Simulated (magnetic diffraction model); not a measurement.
## Solving a magnetic structure from powder neutron data: Ti2Mn

Space group I4/mcm (no. 140), a = 5.7900 Å, c = 4.8060 Å.

```csv
site,atom,x,y,z
4a,Mn,0,0,3/4
8h,Ti,0.1681,0.3319,1/2
```

The compound is invented for this exercise: a known structure type with other elements, its cell scaled to their sizes and not relaxed.

Only Mn is taken to order (form factors of Mn2+); orders and moment sizes are assumed, and not adapted to the symmetry. Radiation: neutrons of λ = 1.909 Å, 8° to 80°; isotropic B of 0.51 Å² (Mn) and 0.42 Å² (Ti). The intensities are simulated: I ∝ L Σ (|F_N|² + |F_M⊥|²) for unpolarised neutrons, with F_M = 2.695 fm/μB × Σ f(s) S exp(2πi Q·r) exp(−B s²) at Q = H ± k (one set where k and −k are equivalent), only the part normal to Q counting and L = 1/(sin²θ cos θ). For collinear order S is the moment m, which repeats by lattice and centring translations R with the sign exp(−2πi k·R). Form factors are spin-only for 3d ions and dipole or tabulated for f ions, scattering lengths are Sears's of 1992, and absorption is left out. A label names one of the reflections at its angle. The strongest nuclear line in the range is 100, and lines under 0.2 are left out.

Above the ordering temperature:

| 2θ (°) | index | I |
| --- | --- | --- |
| 26.96 | (1 1 0) | 12.5 |
| 46.81 | (0 0 2) | 5.2 |
| 49.51 | (2 1 1) | 100.0 |
| 54.85 | (1 1 2) | 46.1 |
| 55.59 | (2 2 0) | 23.9 |
| 62.16 | (2 0 2) | 68.2 |
| 62.84 | (3 1 0) | 64.1 |
| 75.55 | (2 2 2) | 3.4 |

Below it (cell unchanged):

```tsv
2θ (°)	I
26.63	39.8
26.96	12.5
38.26	14.4
46.81	5.2
47.43	7.3
49.51	100.0
54.85	46.1
55.40	6.3
55.59	23.9
62.16	68.2
62.67	1.0
62.84	64.1
74.76	1.2
75.55	3.4
76.01	2.2
```

**Question.** Check that the new lines index with k = (1/2 1/2 0), then choose among these models:
A. collinear moments along [010], 1.58 μB on Mn; signs + at (0, 0, 3/4), − at (0, 0, 1/4)
B. collinear moments along [110], 1.58 μB on Mn; signs + at (0, 0, 3/4), + at (0, 0, 1/4)
C. collinear moments along [110], 1.58 μB on Mn; signs + at (0, 0, 3/4), − at (0, 0, 1/4)
D. collinear moments along [010], 1.58 μB on Mn; signs + at (0, 0, 3/4), + at (0, 0, 1/4)

The new lines index as (1/2 -1/2 1) at 26.63°, (3/2 1/2 1) at 38.26°, (3/2 -3/2 1) at 47.43° and (5/2 -1/2 1) at 55.40°, that is as H ± k with k = (1/2 1/2 0), one of 2 inequivalent arms of its star (k and −k counted as one), which a powder can't tell apart. Half indices mean that the moments reverse under translations with k·R a half-integer, and the magnetic cell has twice the primitive volume.

Magnetic intensity, observed (below minus above) and for each model:

| 2θ (°) | index | observed | A | B | C | D |
| --- | --- | --- | --- | --- | --- | --- |
| 13.39 | (1/2 1/2 0) | <0.2 | <0.2 | <0.2 | <0.2 | 48.5 |
| 26.63 | (1/2 -1/2 1) | 39.8 | 34.7 | <0.2 | 39.8 | <0.2 |
| 30.22 | (3/2 -1/2 0) | <0.2 | <0.2 | 22.9 | <0.2 | 14.3 |
| 38.26 | (3/2 1/2 1) | 14.4 | 20.0 | <0.2 | 14.4 | <0.2 |
| 47.43 | (3/2 -3/2 1) | 7.3 | 4.6 | <0.2 | 7.3 | <0.2 |
| 48.91 | (1/2 1/2 2) | <0.2 | <0.2 | 6.1 | <0.2 | 6.3 |
| 55.40 | (5/2 -1/2 1) | 6.3 | 5.0 | <0.2 | 6.3 | <0.2 |
| 56.73 | (3/2 -1/2 2) | <0.2 | <0.2 | 7.2 | <0.2 | 6.5 |

Model C matches.

The absence at (1/2 1/2 0) is telling: the sublattices cancel there.

The structure used: k = (1/2 1/2 0), collinear moments along [110], 1.58 μB on Mn; signs + at (0, 0, 3/4), − at (0, 0, 1/4).

[Logs are printed without paths, hosts, clocks, repeated set-up lines and the standing remarks that a program may print on its own settings, such as how far it seeks lower states.]
